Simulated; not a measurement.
Entries from a set of simulations; values are calculated unless marked as measured.

**BaSc3, from a guessed structure to a relaxed one**

It takes space group Pm-3m (No. 221, cubic). Conventional cell: a = 4.950 Å, b = 4.950 Å, c = 4.950 Å, α = 90.00°, β = 90.00°, γ = 90.00°. Nearest to Ba lie 12 Sc at 3.50 Å. Sc has 4 Ba at 3.50 Å and 8 Sc at 3.50 Å nearest. Farther neighbours are not listed.

```xyz
4
Lattice="4.9498 0.0000 0.0000 0.0000 4.9498 0.0000 0.0000 0.0000 4.9498" Properties=species:S:1:pos:R:3 pbc="T T T"
Ba    0.0000    0.0000    0.0000
Sc    2.4749    0.0000    2.4749
Sc    2.4749    2.4749    0.0000
Sc    0.0000    2.4749    2.4749
```

| Quantity | Value |
| --- | --- |
| method | DFT, PBE, plane-wave PAW, default files, scalar-relativistic, no spin, cell and ions relaxed at zero pressure (and 1 further level or step) |
| program | unnamed code |
| settings of one run | cutoff 420 eV, 6×6×6 k-mesh, Fermi-Dirac occupations, smearing width 0.05 eV |
| cost | 2 runs, 5.9 s in all on 4 threads of Arm Neoverse V2, shared host (the runs of this entry) |
| notes | Bands cross the Fermi level, so it is a metal or semimetal at this level. The electron count is odd, which forces that without spin polarisation or a larger cell. Spin-orbit coupling is left out, which can matter for elements this heavy. |
| space group, relaxed | Pm-3m |
| conventional cell | a = 4.950, b = 4.950, c = 4.950 Å; α = 90.0°, β = 90.0°, γ = 90.0° |
| volume per atom | 30.32 Å³ (guess 29.29) |

BaSc3 relaxes to Pm-3m with a = 4.950, b = 4.950 and c = 4.950 Å. The guessed volume was 3 % too small.

[Logs are printed without paths, hosts, clocks, repeated set-up lines and the standing remarks that a program may print on its own settings, such as how far it seeks lower states.]

[Hosts, paths, dates, database ids (printed as entryN), source tags and the programs' standing remarks are cut or masked in the printed files.]
